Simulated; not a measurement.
## Ir(111) / 3 × (3 Pt(111), 3 Ir(111)) / Ir(111): do interface resistances add?

Do coherent reflections add up in Ir(111) / 3 × (3 Pt(111), 3 Ir(111)) / Ir(111)?

Main program and level: unnamed code; plane-wave DFT, PBE, PAW files; ballistic transport by layer matching (Landauer), zero bias.

### Step 1. Set-up

The cell holds 23 atoms: 14 Ir and 9 Pt. Its edges and angles: a = 2.715 Å, b = 2.715 Å, c = 52.319 Å, α = 88.5°, β = 91.5°, γ = 120.0°. It derives from Ir and Pt. Regions: lead, 8 atoms (8 Ir); films, 15 atoms (9 Pt and 6 Ir). The structure is stacked along c, and the current runs across the ab planes.

### Step 2. With 3 films

The film is laid into the lead at the lead's in-plane lattice, and the cell closes on the lead's own image. The mesh across the current, 30×30, is finer than the density's, because channels open and close sharply across the zone. Energies from -1 to 1 eV in steps of 0.036 eV cover the slope of the Fermi function at 300 K, so the program can form a conductance.

input.yaml reads:

```yaml
crystal:
  lattice:
    - [2.7148657757, 0.0, 0.0]
    - [-1.3574328878, 2.3511427296, 0.0]
    - [-1.3574328878, 0.7837142432, 52.2958617315]
  atoms:
    - { symbol: Ir, position: [0.0070645444, 0.9929354556, 0.0211936332] }
    - { symbol: Ir, position: [0.3545269665, 0.6454730335, 0.0635808996] }
    - { symbol: Ir, position: [0.7019893887, 0.2980106113, 0.105968166] }
    - { symbol: Ir, position: [0.0494518108, 0.9505481892, 0.1483554324] }
    - { symbol: Pt, position: [0.3973789158, 0.6026210842, 0.1921367473] }
    - { symbol: Pt, position: [0.7457707036, 0.2542292964, 0.2373121107] }
    - { symbol: Pt, position: [0.0941624913, 0.9058375087, 0.282487474] }
    - { symbol: Ir, position: [0.4420895963, 0.5579104037, 0.3262687889] }
    - { symbol: Ir, position: [0.7895520184, 0.2104479816, 0.3686560553] }
    - { symbol: Ir, position: [0.1370144406, 0.8629855594, 0.4110433218] }
    - { symbol: Pt, position: [0.4849415455, 0.5150584545, 0.4548246366] }
    - { symbol: Pt, position: [0.8333333333, 0.1666666667, 0.5] }
    - { symbol: Pt, position: [0.1817251211, 0.8182748789, 0.5451753634] }
    - { symbol: Ir, position: [0.5296522261, 0.4703477739, 0.5889566782] }
    - { symbol: Ir, position: [0.8771146482, 0.1228853518, 0.6313439447] }
    - { symbol: Ir, position: [0.2245770704, 0.7754229296, 0.6737312111] }
    - { symbol: Pt, position: [0.5725041753, 0.4274958247, 0.717512526] }
    - { symbol: Pt, position: [0.9208959631, 0.0791040369, 0.7626878893] }
    - { symbol: Pt, position: [0.2692877509, 0.7307122491, 0.8078632527] }
    - { symbol: Ir, position: [0.6172148559, 0.3827851441, 0.8516445676] }
    - { symbol: Ir, position: [0.964677278, 0.035322722, 0.894031834] }
    - { symbol: Ir, position: [0.3121397001, 0.6878602999, 0.9364191004] }
    - { symbol: Ir, position: [0.6596021223, 0.3403978777, 0.9788063668] }
kpoints:
  mp_grid: { grid: [16, 16, 1] }
hamiltonian:
  xc: pbe
scf:
  occupations: { method: fermi_dirac, width: 0.1 }
output:
  transmission: { leads: [[0, 1]], kmesh: [30, 30], e_range: [-1.0, 1.0], de: 0.036 }
  write_potential: true
  write_density: true
  volumetric_format: npy
  elf: true
```

Launch:

```bash
dft run input.yaml --threads 4 --pin off --max-ram 8192MiB --backend cpu --events-out ev --progress --plain --runs-dir out
```

Numbers of over 12 decimals in the logs are rounded to 6 here.

What it wrote:

```text
Warning: crystal.symmetry: narrowed to the stabiliser of the k-point mesh — unitary ops 12 → 4; excluded 8 operations that carry a point of the 16×16×1 mesh (shift [0, 0, 0]) off the mesh (the run samples exactly the mesh kpoints.mp_grid names, as under crystal.symmetry.detect: false, and its converged state has the mesh's symmetry, not the crystal's; ε∞, the Born charges and the force constants of a linear response (`dielectric:` by the response, `phonons.method: dfpt`) are averaged over those of the crystal's operations that the state keeps within a tolerance, where `mesh_tensors`, `unaveraged_element` or `gamma_mean_max_change_ev_ang2` stands beside them; [rest of the remark cut]
Engine: dft, aarch64-unknown-linux-gnu
Pseudopotentials: kind: paw
Pseudopotential: Ir, paw, valence charge 17, recommended cutoff 420 eV (normal), Ir.paw
Pseudopotential: Pt, paw, valence charge 18, recommended cutoff 420 eV (normal), Pt.paw
Functional definition: PBE
  parameter kappa = 0.804
  parameter beta = 0.066725
  exchange = pbe_x(kappa = kappa, mu = beta*pi^2/3)
  correlation = pbe_c(beta = beta)
Crystal: 23 atoms, lattice volume = 333.806 Å³
Basis set: ecut = 420 eV, 6595 PW (Γ)
Bands: 240, of which v1, the nominal top of the filled ones, is band 200 counted from 1 (199 counted from 0)
Symmetry: 4 space group operations
k-points: 73 of 256
Non-local potential: Ir, projectors of the file, l = 0: 3, l = 1: 2, l = 2: 2, l = 3: 1
Non-local potential: Pt, projectors of the file, l = 0: 3, l = 1: 2, l = 2: 2, l = 3: 1
PAW form: soft (Blöchl's): semilocal exchange-correlation on the pseudo side does not see the compensation charge
PAW one-centre angular grid: Ir, 590 points (default); XC on 64 Gauss nodes
PAW one-centre angular grid: Pt, 590 points (default); XC on 64 Gauss nodes
Initial density: superposition of atomic densities (neutral atoms: chi_scale 0, normalization atom), corrected by the library's trained network
Initial wavefunctions: pseudopotential atomic-orbital guess
Functional: x = pbe(κ = 0.804, μ = 0.219515), c = pbe(β = 0.066725)
SCF iter   1: F=—  HF=-279801.402850 eV  |F-HF|=—  |Δ(HF+E_count)|=         —  Δρ=1.65e-2  dr2=1.06e2  ethr=1.77e-3  ⟨swp⟩=5.0  Hψ=56584  notcnv=0  defer=713
preconditioner: auto → Kerker (q_TF=auto, 2.812 Å⁻¹)  [metal: Δε(μ)=0.013 eV  Ē_g=7.692 eV  σ=0.100 eV  W_gap=0.03  n_scr=130 (ndim 8)  ℏωp=29.9 eV  f_vac=0.000  D(μ)=24.13/eV (n_scr^D=300)]
SCF iter   2: F=—  HF=-279801.283029 eV  |F-HF|=—  |Δ(HF+E_count)|=   1.20e-1  Δρ=8.62e-3  dr2=4.21e1  ethr=1.77e-3  ⟨swp⟩=1.2  Hψ=20190  notcnv=0  defer=667
SCF iter   3: F=—  HF=-279801.204634 eV  |F-HF|=—  |Δ(HF+E_count)|=   7.84e-2  Δρ=1.66e-3  dr2=7.95e-1  ethr=1.77e-3  ⟨swp⟩=1.0  Hψ=16580  notcnv=0  defer=667
SCF iter   4: F=—  HF=-279801.197163 eV  |F-HF|=—  |Δ(HF+E_count)|=   7.47e-3  Δρ=6.07e-4  dr2=2.36e-1  ethr=1.99e-4  ⟨swp⟩=1.0  Hψ=16618  notcnv=0  defer=771
SCF iter   5: F=—  HF=-279801.196641 eV  |F-HF|=—  |Δ(HF+E_count)|=   5.22e-4  Δρ=2.24e-4  dr2=7.51e-3  ethr=5.90e-5  ⟨swp⟩=1.0  Hψ=16626  notcnv=0  defer=771
SCF iter   6: F=—  HF=-279801.196606 eV  |F-HF|=—  |Δ(HF+E_count)|=   3.53e-5  Δρ=3.80e-5  dr2=1.11e-4  ethr=1.88e-6  ⟨swp⟩=1.0  Hψ=17085  notcnv=0  defer=765
SCF iter   7: F=—  HF=-279801.196631 eV  |F-HF|=—  |Δ(HF+E_count)|=   2.50e-5  Δρ=8.17e-6  dr2=3.39e-6  ethr=2.77e-8  ⟨swp⟩=1.0  Hψ=16586  notcnv=0  defer=765
SCF iter   8: F=—  HF=-279801.197058 eV  |F-HF|=—  |Δ(HF+E_count)|=   4.27e-4  Δρ=2.81e-6  dr2=5.91e-7  ethr=8.49e-10  ⟨swp⟩=1.0  Hψ=17320  notcnv=0  defer=789
SCF iter   9: F=—  HF=-279801.197058 eV  |F-HF|=—  |Δ(HF+E_count)|=   8.50e-9  Δρ=8.63e-7  dr2=1.05e-7  ethr=1.48e-10  ⟨swp⟩=1.0  Hψ=16586  notcnv=0  defer=789
SCF iter  10: F=-279801.197058 eV  HF=-279801.197058 eV  |F-HF|=1.15e-8  |Δ(HF+E_count)|=   1.46e-9  Δρ=3.59e-7  dr2=1.18e-8  ethr=2.50e-11  ⟨swp⟩=6.6  Hψ=27403  notcnv=0
SCF 1 converged in 10 iterations: F = -279801.197058 eV  dr2 = 1.18e-8
  greatest PAW one-centre occupation: 1.000 electrons in one spin orbital (limit 2), on the Pt atom at site 18 (counted from 0), in its partial waves of l = 0
transmission: 2218 of 22172 steps passed
transmission: 4436 of 22172 steps passed
[...]
transmission: 22172 of 22172 steps passed
SCF converged after 10 iterations
Free energy (F): -279801.197058 eV
Harris-Foulkes:  -279801.197058 eV  (|F-HF|=1.15e-8)
Internal energy: -279800.334595 eV  (E = F + TS)
E sigma→0 (E₀):  -279800.765827 eV
Entropy (-TS):   -0.862463 eV (-37.498 meV/atom)
Fermi energy:    24.868036 eV
--- Per-component energies (eV) ---
  E_band       = -2311.111732
  E_kinetic    = 14476.678747
  E_local      = -28074.779394  (includes V_loc(G=0)·N_el)
  E_nonlocal   = 2813.764870
  E_hartree    = 10627.140463
  E_xc         = -6115.520263
  E_vxc        = -6937.793344  (∫ρ·V_xc dr)
  E_paw        = -214214.221141  (= ΣΔE_a)
  E_vpaw       = -5843.266285  (= ΣTr[D̂ρ^β])
  E_aug_tail   = 0.002476  (compensation charges beyond the density's cutoff)
  E_ewald      = -59313.400353
  E_smearing   = -0.862463  (= −TS)
  E_closure    = 0.000000  (closes the sum)
  Σ components = -279801.197058   (vs F -279801.197058, Δ=0.00e0)
--- Band table (eV; the first three rows and the last of 73) ---
  k-point 0: bands = [... 196 lower, 23.5912, 23.5913, 23.6204, 23.6205, 23.6311, 23.6312, 23.6572, 23.6572, ... 36 higher]
  k-point 1: bands = [... 196 lower, 23.4158, 23.4399, 23.5545, 23.5753, 23.5915, 23.6339, 23.6671, 23.6683, ... 36 higher]
  k-point 2: bands = [... 196 lower, 23.3000, 23.3387, 23.4886, 23.5183, 23.6096, 23.6301, 23.7150, 23.7380, ... 36 higher]
  k-point 72: bands = [... 196 lower, 25.8382, 25.8386, 25.8874, 25.9172, 25.9581, 25.9652, 26.0531, 26.1018, ... 36 higher]
--- Transmission ---
  basis      : 55 plane waves across, 92 finite elements along
  points     : 241, standing for a mesh of 30 x 30
  filling    : by the input's occupations and mesh, since the crystals that have channels conduct as metals do. If one of these is a semiconductor, that mesh has misplaced its level
  energies   : 56 from -1.000000 to 0.980000 eV about the Fermi level, 0.036000 eV apart; the leads are filled to 0.000000 eV, and channels, transmission and decay are at 0.008000 eV
  crystal 0  : Ir1, at the sites [0, 1], period 2.2167 Å, over 17.73 Å; its Hamiltonian steps by up to 15.3 meV
    offset         : up to 0.0000 Å between an atom of the period and one for which it stands
    filled         : 13.3 meV under the level at which it is neutral
    channels       : 1.575556e0 a spin
    conductance    : 1.9273e15 S/m² at 300 K; may be off by some 0.0 % by where its bands' edges are placed, 6.2 % from the k-mesh, 0.1 % from the distance to neutral
    slowest decay  : 0.0578 /Å at (0.3333, 0.3333)
  junction   : crystal 0 to crystal 0, 0.70 to 50.78 Å
    transmission   : 7.572970e-1 a spin
    conductance    : 9.1472e14 S/m² at 300 K (8.3775e14 on every other point, 9.1279e14 on every other energy)
    error estimate : 0.2 % from the energy spacing and 1.2 % from band edges of the leads and from resonances (wavevectors taken as independent; lower de), 5.6 % from the k-mesh, 21.1 % from the steps of its leads' Hamiltonians or their offsets (lay more layers), 0.3 % from the distance to neutral
    resistance     : 5.7438e-4 Ω µm² beyond half of each lead's own
```

It took 9.6 min on 4 threads of Arm Neoverse V2, shared host; peak memory 4.3 GiB.

This step gave:

```yaml
free_energy: -279801.1971 eV
energy_at_zero_smearing: -279800.7658 eV
fermi_energy: 24.87 eV
cell_area: 6.383 Å²
step_of_the_lead_s_potential: 15.3 meV
ballistic_conductance_of_the_lead: 1.93e15 S/m²
estimated_errors_of_the_lead_s_conductance: 0, 6.2, 0.1 % (band edges, k-mesh, distance from neutral)
lead_conductance_per_cell: 1.588 G₀
conductance_of_the_junction: 9.15e14 S/m²
junction_conductance_per_cell: 0.7536 G₀
estimated_errors_of_the_junction_s_conductance: 0.2, 1.2, 5.6, 21.1, 0.3 % (energy step, band edges, k-mesh, leads' steps, distance from neutral)
area_resistance_that_the_stack_adds_contact_term_taken_off_spin_by_spin: 0.5744 fΩ m²
```

Per spin. Transmission, zone mean against energy, zero at the Fermi level:

energy (eV), transmission, zone mean and a bar from the least value:
```
   -1.000      0.832 ########################
   -0.964      0.783 ####################
   -0.892      0.820 #######################
   -0.856      0.853 #########################
   -0.784      0.907 #############################
   -0.748      0.915 ##############################
   -0.676      0.892 ############################
   -0.640      0.862 ##########################
   -0.604      0.896 #############################
   -0.568      0.875 ###########################
   -0.532      0.845 #########################
   -0.460      0.762 ###################
   -0.424      0.726 ################
   -0.352      0.726 ################
   -0.316      0.779 ####################
   -0.244      0.796 #####################
   -0.208      0.761 ###################
   -0.136      0.731 #################
   -0.100      0.747 ##################
   -0.028      0.771 ###################
    0.008      0.757 ##################
    0.080      0.718 ################
    0.116      0.714 ###############
    0.188      0.662 ###########
    0.224      0.599 #######
    0.296      0.619 ########
    0.332      0.622 #########
    0.404      0.691 ##############
    0.440      0.595 #######
    0.512      0.644 ##########
    0.548      0.627 #########
    0.620      0.625 #########
    0.656      0.628 #########
    0.728      0.564 ####
    0.764      0.551 ###
    0.836      0.505 
    0.872      0.515 #
    0.944      0.521 #
    0.980      0.532 ##
```

Per spin. Table of open channels, zone mean, lead by energy, zero at the Fermi level:

energy (eV), open channels, zone mean, lead and a bar from the least value:
```
   -1.000       1.56 #######
   -0.892       1.48 ###
   -0.820       1.43 
   -0.712       1.47 ##
   -0.640       1.53 #####
   -0.532       1.55 ######
   -0.424       1.44 #
   -0.352       1.46 ##
   -0.244       1.51 ####
   -0.136       1.57 #######
   -0.064       1.59 ########
    0.008       1.58 #######
    0.044       1.58 ########
    0.116       1.66 ###########
    0.224       1.64 ###########
    0.332       1.66 ############
    0.404       1.76 #################
    0.512       1.86 ######################
    0.620       2.03 ##############################
    0.692       2.02 #############################
    0.800       1.95 ##########################
    0.872       1.83 ####################
    0.980       1.56 #######
```

Transmission over k1 and k2. At 0.0080 eV from the Fermi level.

Ten even steps from '_' (0.00) to '@' (1.57), each cell a mean:
```
==**%%--++++************++==**##**______==++==++++==++______
..++**--**--++**********++====**++::..____..__....__..______
++++++++**++****++++++++++++**++++++++++++::____________..++
****++--**##****::::::::::****##**--++******::__________..**
++****++****************************++******++==..______::**
++********__****++++********++++****..++****++++++..____..**
**********__****++++******++**++++****::--**********--__..**
**********__****************************==::**********____::
--++++==**..********++****++++++**++******++..**++==++--____
::++++==********++**++**++++--::****++**++++******--**----::
****%%==**##****++++******++____..++******++++****##**--@@**
====++--**==******++++********....++++****++++********++==**
..____--++--++**::********++**++**++****++********::**--++==
++______****++**++..++****************************__****++**
****____==**********::==****++****++++****++++****__********
++**..____--**++******--::**++++++******++++++****__********
++**::______::++++******++****++******************++********
****..________..==******++==********----------********==++**
****..____________--****++++********==========********==**++
--______________________::--==++++--++**********++::**--====
::______==--====--==::______##%%++++++************++**--@@##
**==__::******++++****==::__++****..==******++++******--::**
```
Columns: k1 (b1) from -0.5 to 0.467; rows upwards: k2 (b2) from -0.5 to 0.467.

Open channels over k1 and k2. At 0.0080 eV from the Fermi level.

Ten even steps from '_' (0.00) to '@' (3.47), each cell a mean:
```
++++++::++--::::::::::::++--++++++++::::::::::::::::::::::++
======::++++==::::::::::++++========::::__..::::::::::__..::
====++++@@++--++########++--++@@++++++==::::::==::::==::::::
::::==++==++++++----------++++++++==++::::::::::::__::::::::
::::::====++++++++++++++++++++++++==++::::::::::::::==::::::
::::::::%%--++++++++++++++++++++++++--##--::::::::::--::::::
::::::::%%::++++++++++++++++++++++++++==**++::::::::::__..::
==::::::%%::++++++++++++++++++++++++++++====**::::::==....::
--==++++++--++++++++++++++++++++++++++++++++--++++++++::----
++====++==++++++++++++++++++++++++++++++++++++++==++++::++++
++++++--@@++++++++++++++++++++++++++++++++++++++++++@@::++++
++++++::++++==++++++++++++++++++++++++++++++++++++++++++--==
======::++++==++==++++++++++++++++++++++++++++++++====++++==
++::::::++------##--++++++++++++++++++++++++++++++::%%------
::::____::::::::::**====++++++++++++++++++++++++++::%%::::::
::::::..::::::::::::++**==++++++++++++++++++++++++::%%::::::
::::::::++::::::::::::--++++++++++++++++++++++++++++++--::::
::::::::::..::::::::::::++==++++++++==========++++++==++==::
==::::::==..::==::::::==++++++@@++--==********++--++@@++++==
--::____--::::--::____--------==++++++----------==++**------
++==::..::::::::::::..::::++++++====++::::::::::::==++::++++
++++==::==::::::::::::==::++++++++==--==::::::::::::++::++++
```
Columns: k1 (b1) from -0.5 to 0.467; rows upwards: k2 (b2) from -0.5 to 0.467.

ELF in the ca plane at fractional y = 0.035, with atoms of Ir and Pt within 0.2 Å of it. It is the smooth field of the valence electrons, not physical close to the nuclei.

Ten even steps from '0' (0.15) to '9' (0.68), each cell a mean:
```
99832333211122223489841222210124432224553112
77522222222245323234421122211247763112221112
33222233223378732223211122211258984112221011
33221233223378732223211122211257873111221112
23222233222356423234421122211134432224664222
77622222211222223489841222210012211137996222
99842322200122222698961222100001211148997322
76942322100122222697961222110011211137996222
```
Columns run along c (16.0 Å, from fractional 0.02 to 0.32 of the cell), rows up along a (2.7 Å). Atoms in or near the plane, at fractional coordinates: Ir at (0.02, 0.01), Ir at (0.15, 0.05).

Electrostatic potential energy in the ca plane at fractional y = 0.035, with atoms of Ir and Pt within 0.2 Å of it. With pseudopotentials it is smooth inside the atoms' cores, unlike the true potential.

Ten even steps from '0' (-44 eV) to '9' (27 eV), each cell a mean:
```
00269999999988899621379999999987679986457999
33689988999865689866789998999963248999889999
77899877899743479998999988899851037999999999
99999876899632479999999988899962147999889999
87899987899854689865689999999986579986347999
33589998999987899621369999999999899972004899
00269999999999998400048999999999999961003899
00159999999999998400048999999999999972014899
```
Columns run along c (16.0 Å, from fractional 0.02 to 0.32 of the cell; values clipped at the 3rd and 97th percentile), rows up along a (2.7 Å). Atoms in or near the plane, at fractional coordinates: Ir at (0.02, 0.01), Ir at (0.15, 0.05).

Valence density in the ca plane at fractional y = 0.035, with atoms of Ir and Pt within 0.2 Å of it. It is the smooth field of the valence electrons, not physical close to the nuclei.

Ten even steps from '0' (0.2 e/Å³) to '9' (9.2 e/Å³), each cell a mean:
```
77410000000000000145310000000001100001220000
33100000000011100011100000000013420000000000
00000000000123200000000000000015631000000000
00000001000134200000000000000014520000000000
00000000000012100011100000000001100001321000
33100000000000000145410000000000000014762000
78410000000000000279720000000000000015983000
99610000000000000279720000000000000014762000
```
Columns run along c (16.0 Å, from fractional 0.02 to 0.32 of the cell), rows up along a (2.7 Å). Atoms in or near the plane, at fractional coordinates: Ir at (0.02, 0.01), Ir at (0.15, 0.05).

The lead's potential steps by 15 meV from period to period, small in itself. The program estimates the junction's conductance to 5.6 % from the k-mesh, 0.3 % from the leads' distance from neutral and 21 % from their steps; more lead layers would test the latter.

By hand: 1/G − 1/G_lead = 1/0.9147 − 1/1.927 = 0.574 fΩ m² with G in 10¹⁵ S/m².

(Part 1 of 2 ends here.)

[Logs are printed without paths, hosts, clocks, repeated set-up lines and the standing remarks that a program may print on its own settings, such as how far it seeks lower states.]

[Hosts, paths, dates, database ids (printed as entryN), source tags and the programs' standing remarks are cut or masked in the printed files.]
